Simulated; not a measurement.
## λ, α²F and ρ(T) of GaMoPt in the AlB2 type

Wanted: the electron–phonon coupling λ, α²F(ω) and the phonon-limited resistivity of GaMoPt in the AlB2 type, on meshes from cheap to dear.

Main program and level: unnamed code; DFT PBE, scalar-relativistic, plane waves, PAW; PAW set soft_1.

This is a report of a sequence of runs, with most program output left out.

The structure was built from a prototype and need not be the compound's stable phase.

### 1. Starting point

It takes space group P-6m2 (No. 187, hexagonal). The conventional cell has a = 3.810 Å, b = 3.810 Å, c = 4.000 Å, α = 90.00°, β = 90.00°, γ = 120.00°. Mo has 6 Pt at 2.97 Å and 6 Ga at 2.97 Å nearest. Ga has 3 Pt at 2.20 Å and 6 Mo at 2.97 Å nearest. Pt has 3 Ga at 2.20 Å and 6 Mo at 2.97 Å nearest. Farther neighbours are not listed.

### 2. Rough relaxation

Large forces or a large pressure at the start call for a first relaxation with loose thresholds.

input.yaml reads:

```yaml
crystal:
  lattice:
    - [3.80989, 0.0, 0.0]
    - [-1.90494, 3.29946, 0.0]
    - [0.0, 0.0, 4.00038]
  atoms:
    - { symbol: Mo, position: [0.0, 0.0, 0.0] }
    - { symbol: Ga, position: [0.33333333, 0.66666667, 0.5] }
    - { symbol: Pt, position: [0.66666667, 0.33333333, 0.5] }
kpoints:
  mp_grid: { grid: [6, 6, 6] }
hamiltonian:
  xc: pbe
  pseudopotentials: { kind: paw, paw: { folder: soft_1 } }
scf:
  occupations: { method: gaussian, width: 0.1 }
output:
  forces: true
  stress: true
  eigenvalues: true
relax:
  adjacent_minimum: "off"
  f_tol: 0.05
  max_steps: 80
  cell: { stress_tol: 0.5 }
```

Launch:

```
$ dft run input.yaml --threads 4 --pin off --max-ram 12288MiB --backend cpu --events-out ev --progress --plain --runs-dir out
```

It took 14 s on 4 threads of Arm Neoverse V2, shared host; peak memory 0.47 GiB; 50 s of CPU time.

Step by step:

| step | energy less that of the first step (eV) | largest force component (eV/Å) | pressure (GPa) | volume (Å³) |
| --- | --- | --- | --- | --- |
| 1 | 0.0000 | 0.0000 | 16.14 | 50.29 |
| 2 | -0.8617 | 0.0000 | 1.12 | 52.13 |
| 3 | -1.2823 | 0.0000 | 0.03 | 50.97 |
| 4 | -1.6699 | 0.0000 | -0.38 | 49.67 |
| 5 | -2.0085 | 0.0000 | 0.66 | 48.19 |
| 6 | -2.3245 | 0.0000 | 2.01 | 46.78 |
| 7 | -2.5385 | 0.0000 | -1.53 | 46.54 |
| 8 | -2.5725 | 0.0000 | 0.07 | 45.89 |
| 9 | -2.5731 | 0.0000 | 0.05 | 45.87 |
| 10* | -2.5885 | 0.0000 | 0.76 | 45.87 |
| 11 | -2.5891 | 0.0000 | 0.00 | 46.02 |
| 12* | -2.5892 | 0.0000 | 0.00 | 46.02 |

Relaxation steps marked * repeat the geometry before them on a plane-wave basis chosen anew for their cell, so energy and pressure can jump there.

The run keeps the 12 symmetry operations that it works with, so distortions that break them were not tested.

| cell as run | before | after | change |
| --- | --- | --- | --- |
| a (Å) | 3.810 | 4.379 | +14.9 % |
| b (Å) | 3.810 | 4.379 | +14.9 % |
| c (Å) | 4.000 | 2.771 | -30.7 % |
| volume (Å³/atom) | 16.76 | 15.34 | -8.5 % |

The relaxed structure:

```
Mo Ga Pt
1.0
     4.37926    0.00000    0.00000
    -2.18963    3.79255    0.00000
     0.00000    0.00000    2.77087
Mo Ga Pt
1 1 1
Direct
  0.00000 0.00000 0.00000
  0.33333 0.66667 0.50000
  0.66667 0.33333 0.50000
```

Numbers from this step:

| Quantity | Value |
| --- | --- |
| pressure | 6.88e-4 GPa |
| volume per atom | 15.34 Å³/atom |
| metallic on mesh | yes |
| gap on the k-mesh | 0 eV |

The largest force is now zero by symmetry and the largest stress component 0.035 GPa.

### 3. Relaxation

The structure is brought to rest under this functional.

input.yaml, the sections that differ from step 2:

```yaml
crystal:
  lattice:
    - [4.3792632244, -3.3182e-06, 0.0]
    - [-2.1896287386, 3.7925548612, 0.0]
    - [0.0, 0.0, 2.7708710613]
  atoms:
    - { symbol: Mo, position: [0.0, 0.0, 0.0] }
    - { symbol: Ga, position: [0.3333333333, 0.6666666667, 0.5] }
    - { symbol: Pt, position: [0.6666666667, 0.3333333333, 0.5] }
kpoints:
  mp_grid: { grid: [9, 9, 10] }
relax:
  adjacent_minimum: "off"
  f_tol: 0.005
  max_steps: 80
  cell: { stress_tol: 0.05 }
# hamiltonian, scf, output: as in step 2
```

Wall time 9.1 s (4 threads); peak memory 0.53 GiB; 34 s of CPU time.

Little changed from the start: no atom moved by 0.005 Å and no cell edge by 0.1 %.

This step gave:

| Item | Value |
| --- | --- |
| pressure | 0.001822 GPa |

The largest force is now zero by symmetry and the largest stress component 0.0023 GPa.

### 4. Tight relaxation

No force is left; the cell is relaxed once more with another smearing and tight thresholds.

input.yaml, the sections that differ from step 3:

```yaml
crystal:
  lattice:
    - [4.380846789, -3.3194e-06, 0.0]
    - [-2.1904205198, 3.793926269, 0.0]
    - [0.0, 0.0, 2.7694111671]
  atoms:
    - { symbol: Mo, position: [0.0, 0.0, 0.0] }
    - { symbol: Ga, position: [0.3333333333, 0.6666666667, 0.5] }
    - { symbol: Pt, position: [0.6666666667, 0.3333333333, 0.5] }
kpoints:
  mp_grid: { grid: [9, 9, 9] }
scf:
  occupations: { method: methfessel_paxton, width: 0.2 }
relax:
  adjacent_minimum: "off"
  f_tol: 0.001
  max_steps: 60
  cell: { stress_tol: 0.01 }
# hamiltonian, output: as in step 3
```

Elapsed: 8.9 s, on 4 threads; peak memory 0.52 GiB; 34 s of CPU time.

The steps of the relaxation:

```
step  energy less that of the first step (eV)  largest force component (eV/Å)  pressure (GPa)  volume (Å³)
   1                                   0.0000                          0.0000           -0.21        46.03
   2                                  -0.0003                          0.0000            0.42        45.87
   3                                  -0.0004                          0.0000           -0.21        46.01
   4                                  -0.0004                          0.0000            0.00        45.97
   5                                  -0.0004                          0.0000            0.00        45.97
```

The log counts 1 steps on a newly chosen plane-wave basis, not all of them marked here; energy and pressure can jump at such steps.

| conventional cell, symmetrised | before | after | change |
| --- | --- | --- | --- |
| a (Å) | 4.381 | 4.385 | +0.1 % |
| b (Å) | 4.381 | 4.385 | +0.1 % |
| c (Å) | 2.769 | 2.761 | -0.3 % |
| volume (Å³/atom) | 15.34 | 15.32 | -0.1 % |

Final coordinates:

```xyz
3
Lattice="4.3848 0.0000 0.0000 -2.1924 3.7973 0.0000 0.0000 0.0000 2.7608" Properties=species:S:1:pos:R:3 pbc="T T T"
Mo    0.0000    0.0000    0.0000
Ga    0.0000    2.5316    1.3804
Pt    2.1924    1.2658    1.3804
```

This step gave:

```
pressure        : -0.001678 GPa
volume per atom : 15.32 Å³/atom
```

The largest force is now zero by symmetry and the largest stress component 0.0040 GPa, small enough for phonons.

### 5. Phonons: q 2×2×2, k 4×4×6

Couplings are defined for a stable lattice alone, so phonons come first.

input.yaml reads:

```yaml
crystal:
  lattice:
    - [4.3847911983, -3.3224e-06, 0.0]
    - [-2.1923927219, 3.7973422292, 0.0]
    - [0.0, 0.0, 2.7608164902]
  atoms:
    - { symbol: Mo, position: [0.0, 0.0, 0.0] }
    - { symbol: Ga, position: [0.3333333333, 0.6666666667, 0.5] }
    - { symbol: Pt, position: [0.6666666667, 0.3333333333, 0.5] }
kpoints:
  mp_grid: { grid: [4, 4, 6] }
hamiltonian:
  xc: pbe
  pseudopotentials: { kind: paw, paw: { folder: soft_1 } }
scf:
  occupations: { method: methfessel_paxton, width: 0.2 }
output:
  eigenvalues: true
phonons:
  method: dfpt
  qmesh: [2, 2, 2]
  temperatures: { t_max: 1000, t_step: 50 }
  qpath:
    path:
      - [[0.0, 0.0, 0.0], [0.5, 0.0, 0.0], [0.33333333, 0.33333333, 0.0], [0.0, 0.0, 0.0], [0.0, 0.0, 0.5], [0.5, 0.0, 0.5], [0.33333333, 0.33333333, 0.5], [0.0, 0.0, 0.5]]
      - [[0.5, 0.0, 0.5], [0.5, 0.0, 0.0]]
      - [[0.33333333, 0.33333333, 0.5], [0.33333333, 0.33333333, 0.0]]
    npoints: 10
```

Wall time 34 s (4 threads); peak memory 0.61 GiB; 2.1 min of CPU time.

This step gave:

| Quantity | Value |
| --- | --- |
| zero point energy | 0.08212 eV/cell |
| share of imaginary modes in the plain interpolation between solved wavevectors | 0 |
| highest frequency, solved or plainly interpolated | 241.5 cm⁻¹ |
| Debye temperature (second moment) | 292 K |

Solved on the 2×2×2 mesh alone; all other wavevectors are interpolated. Phonon branches along the path, in cm⁻¹:

```
    point  branch 1  branch 2  branch 3  branch 4  branch 5  branch 6  branch 7  branch 8  branch 9
        Γ         0         0         0        76       138       157       157       235       235
  halfway        37        44        73        91       132       139       146       231       239
        M        52        58        80       103       120       122       158       226       242
  halfway        53        65        78        97       117       123       165       226       239
        K        50        72        77        97       114       121       172       226       236
  halfway        42        51        72        98       129       135       147       230       240
        Γ         0         0         0        76       138       157       157       235       235
  halfway        77        77       113       116       159       168       168       230       230
        A       107       107       144       145       181       181       190       224       224
  halfway        97        99       151       155       167       176       190       222       227
        L        90       110       146       151       156       166       195       221       229
  halfway        90       117       144       154       158       167       189       211       236
        H        90       128       138       154       161       175       177       205       240
  halfway        95       100       152       155       166       173       189       218       230
        A       107       107       144       145       181       181       190       224       224
jump to L        90       110       146       151       156       166       195       221       229
  halfway        75       105       121       128       135       136       177       224       236
        M        52        58        80       103       120       122       158       226       242
jump to H        90       128       138       154       161       175       177       205       240
  halfway        73       116       122       124       127       146       173       219       238
        K        50        72        77        97       114       121       172       226       236
```

Lowest modes at the softest wavevector of the mesh. Modes at q = (0.500, 0.000, 0.000), with each element's share of the kinetic energy:

| mode | frequency (cm⁻¹) | Mo % | Ga % | Pt % |
| --- | --- | --- | --- | --- |
| 1 | 51.5 | 17 | 12 | 72 |
| 2 | 58.0 | 11 | 42 | 47 |
| 3 | 80.0 | 1 | 56 | 42 |
| 4 | 102.6 | 9 | 14 | 77 |
| 5 | 119.7 | 88 | 2 | 10 |
| 6 | 122.4 | 73 | 22 | 5 |

Displacements in mode 1 (51.5 cm⁻¹), the largest set to 1, in the home cell:
```
Mo1 -0.40  0.69  0.00
Ga2  0.39 -0.68  0.00
Pt3  0.58 -1.00  0.00
```

Displacements in mode 4 (102.6 cm⁻¹), the largest set to 1, in the home cell:
```
Mo1 -0.49 -0.28  0.00
Ga2  0.70  0.40  0.00
Pt3 -1.00 -0.58  0.00
```

Among the solved wavevectors the lowest mode, translations apart, is 51.5 cm⁻¹, so these are real on this k mesh.

### 6. Resistivity: q 2×2×2, k 4×4×6, scattering 8×8×12

A first run on coarse meshes.

input.yaml, as its differences from that of step 5:

```diff
@@ -28 +28,6 @@
     npoints: 10
+  electrical_resistivity:
+    mesh: [8, 8, 12]
+    temperatures: [20.0, 50.0, 77.0, 100.0, 150.0, 200.0, 300.0, 400.0, 600.0, 800.0]
+  superconductivity: { mesh: [8, 8, 12], eliashberg_equations: false }
+  electron_occupations: "off"
```

Wall time 72 s (4 threads); peak memory 0.73 GiB; 4.5 min of CPU time.

This step gave:

* resistivity at 300 K: 36.19 μΩ cm, mean of the axes
* coupling constant λ: 0.5489
* density of states at the Fermi level: 1.541 states/eV a spin and cell
* log mean phonon energy ħω_log: 14.05 meV
* transport coupling constant λ_tr: 0.634, 0.634, 0.6236 (xx, yy, zz)
* Drude plasma energy: 4.441, 4.441, 4.688 eV (xx, yy, zz)
* resistivity times mean free path: 10.78, 10.78, 7.488 × 10⁻¹⁶ Ω m² (xx, yy, zz)
* second-moment phonon energy ħω₂: 16.29 meV

Phonon-limited, linearised Boltzmann equation on a 8x8x12 mesh. Table of resistivity by temperature; values in μΩ cm:

| temperature (K) | along x | along z |
| --- | --- | --- |
| 20 | 0.104 | 0.0740 |
| 50 | 2.40 | 1.93 |
| 77 | 6.29 | 5.28 |
| 100 | 9.88 | 8.39 |
| 150 | 17.4 | 15.0 |
| 200 | 24.5 | 21.2 |
| 300 | 37.7 | 33.2 |
| 400 | 50.0 | 45.1 |
| 600 | 73.0 | 69.2 |
| 800 | 94.8 | 93.7 |

By its own test the run is not converged in the mesh. λ = 0.549 and 36.2 μΩ cm at 300 K. The run's own test puts 40 % between its two finest meshes on the component of the resistivity at 300 K that moves most, so it is not converged. By the run's own test λ moves by 13 % between its two finest scattering meshes.

### 7. Coupling and resistivity: q 3×3×3, k 6×6×9, scattering 8×8×12

The next rung changes the q mesh, which sets the reach of the force constants and couplings; the k mesh of the density and its response; the phonon self-energy between the q points, now taken in.

input.yaml, as its differences from that of step 6:

```diff
@@ -10,3 +10,3 @@
 kpoints:
-  mp_grid: { grid: [4, 4, 6] }
+  mp_grid: { grid: [6, 6, 9] }
 hamiltonian:
@@ -20,3 +20,3 @@
   method: dfpt
-  qmesh: [2, 2, 2]
+  qmesh: [3, 3, 3]
   temperatures: { t_max: 1000, t_step: 50 }
@@ -31,3 +31,2 @@
     temperatures: [20.0, 50.0, 77.0, 100.0, 150.0, 200.0, 300.0, 400.0, 600.0, 800.0]
-  superconductivity: { mesh: [8, 8, 12], eliashberg_equations: false }
-  electron_occupations: "off"
+  superconductivity: { mesh: [8, 8, 12] }
```

Wall time 12 min (4 threads); peak memory 5.8 GiB; 46 min of CPU time.

This step gave:

- zero point energy: 0.08206 eV/cell
- highest frequency, solved or plainly interpolated: 243.3 cm⁻¹
- resistivity at 300 K: 43.8 μΩ cm, mean of the axes
- coupling constant λ: 0.6581
- density of states at the Fermi level: 1.834 states/eV a spin and cell
- log mean phonon energy ħω_log: 12.68 meV
- transport coupling constant λ_tr: 0.8887, 0.8887, 0.761 (xx, yy, zz)
- Drude plasma energy: 4.476, 4.476, 4.529 eV (xx, yy, zz)
- resistivity times mean free path: 10.6, 10.6, 7.722 × 10⁻¹⁶ Ω m² (xx, yy, zz)
- second-moment phonon energy ħω₂: 15 meV

The run reports squared frequencies that differ by up to 26 % between the solve mesh and the fine mesh. By its own test the run is not converged in the mesh. λ = 0.658 and 43.8 μΩ cm at 300 K, against 0.549 and 36.2 in the run with q 2×2×2, k 4×4×6, scattering 8×8×12 (+19.9 % and +21.0 %). N(E_F) moves by +19.0 % and the coupling-weighted phonon energy by -7.9 %; λ goes as N/ω², which would give +40.3 % if the matrix elements stayed. The run's own test puts 29 % between its two finest meshes on the component of the resistivity at 300 K that moves most, more than that change; on the next coarser mesh the mean ρ changes by +11.8 % between the two runs, against +21.0 % on the finest.

### 8. Resistivity: scattering mesh 18×18×20

The next rung changes the scattering mesh, which samples the Fermi surface.

input.yaml, as its differences from that of step 7:

```diff
@@ -29,4 +29,4 @@
   electrical_resistivity:
-    mesh: [8, 8, 12]
+    mesh: [18, 18, 20]
     temperatures: [20.0, 50.0, 77.0, 100.0, 150.0, 200.0, 300.0, 400.0, 600.0, 800.0]
-  superconductivity: { mesh: [8, 8, 12] }
+  superconductivity: { mesh: [18, 18, 20] }
```

The job ended after 14 min (4 threads; peak memory 5.8 GiB; 55 min of CPU time).

Numbers from this step:

```yaml
resistivity_at_300_k: 38.62 μΩ cm, mean of the axes
coupling_constant_lambda: 0.6141
density_of_states_at_the_fermi_level: 1.565 states/eV a spin and cell
log_mean_phonon_energy_omega_log: 12.71 meV
transport_coupling_constant_lambda_tr: 0.7633, 0.7633, 0.67 (xx, yy, zz)
drude_plasma_energy: 4.532, 4.532, 4.881 eV (xx, yy, zz)
resistivity_times_mean_free_path: 10.07, 10.07, 7.61 × 10⁻¹⁶ Ω m² (xx, yy, zz)
second_moment_phonon_energy_omega: 15.08 meV
```

The run reports squared frequencies that differ by up to 26 % between the solve mesh and the fine mesh. By its own test the run is not converged in the mesh. λ = 0.614 and 38.6 μΩ cm at 300 K, against 0.658 and 43.8 in the run with q 3×3×3, k 6×6×9, scattering 8×8×12 (-6.7 % and -11.8 %). The run's own test puts 25 % between its two finest meshes on the component of the resistivity at 300 K that moves most, more than that change. By the run's own test λ moves by 13 % between its two finest scattering meshes.

[end of part 1 of 2]

[Logs are printed without paths, hosts, clocks, repeated set-up lines and the standing remarks that a program may print on its own settings, such as how far it seeks lower states.]

[Hosts, paths, dates, database ids (printed as entryN), source tags and the programs' standing remarks are cut or masked in the printed files.]
